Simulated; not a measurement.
### BaZrSe3 (model cell, started as cubic perovskite with Zr in the octahedra): from the cell to its phonons

The structure is cubic, space group Pm-3m (No. 221). Conventional cell: a = 5.199 Å, b = 5.199 Å, c = 5.199 Å, α = 90.00°, β = 90.00°, γ = 90.00°. Nearest to Ba lie 12 Se at 3.68 Å. Nearest to Zr lie 6 Se at 2.60 Å. Nearest to Se lie 2 Zr at 2.60 Å and 4 Ba at 3.68 Å. Farther neighbours and most contacts between anions are not listed.

```xyz
5
Lattice="5.1994 0.0000 0.0000 0.0000 5.1994 0.0000 0.0000 0.0000 5.1994" Properties=species:S:1:pos:R:3 pbc="T T T"
Ba    0.0000    0.0000    0.0000
Zr    2.5997    2.5997    2.5997
Se    2.5997    2.5997    0.0000
Se    2.5997    0.0000    2.5997
Se    0.0000    2.5997    2.5997
```

```
method                                                  : DFT PBEsol, scalar-relativistic, plane waves, PAW; PAW set soft_1
program                                                 : unnamed code
settings of one run                                     : cutoff 420 eV, 8×8×8 k-mesh, 2×2×2 q-mesh, Methfessel-Paxton occupations, smearing width 0.2 eV, PAW set soft 1
cost                                                    : 5 runs, 10 min in all on 4 threads of Arm Neoverse V2, shared host (the runs of this entry)
notes                                                   : The structure was built from a prototype and need not be the compound’s stable phase. The program’s warnings: vibrations at or below zero. With no gap, or one that is small against the smearing, the frequencies hang on the k mesh and the smearing, most of all near Kohn anomalies. A semilocal functional can close a gap that the real compound would have, so the metallic treatment may be an artefact of the level. Spin-orbit coupling is left out, which can matter for the heavy elements here. The PAW files were made for PBE and serve the other functionals too. The starting cell was built on a prototype and not taken from a measurement, so the phase need not exist. These are harmonic frequencies at zero temperature: anharmonic shifts, linewidths and thermal expansion are left out.
space group after relaxation (within 0.01 Å)            : Pm-3m
volume per atom                                         : 28.1 Å³
electronic character                                    : no gap on this mesh
highest optical mode at the zone centre (no LO-TO term) : 227 cm⁻¹
lowest optical zone-centre mode                         : -37.5 cm⁻¹
lowest mode on the q mesh (acoustic modes at Γ apart)   : -69.2 cm⁻¹
highest frequency on the path or at a solved wavevector : 291 cm⁻¹
imaginary modes on the 2×2×2 q mesh                     : yes
```

Modes are clearly imaginary (beyond 10i cm⁻¹) at 4 of the 4 irreducible wavevectors, most at q = (-0.5, -0.5, -0.5) (69.2i cm⁻¹), so this structure is not a minimum of the energy. The optical modes at Γ span -37 to 227 cm⁻¹ (negative means imaginary).

[Logs are printed without paths, hosts, clocks, repeated set-up lines and the standing remarks that a program may print on its own settings, such as how far it seeks lower states.]

[Hosts, paths, dates, database ids (printed as entryN), source tags and the programs' standing remarks are cut or masked in the printed files.]
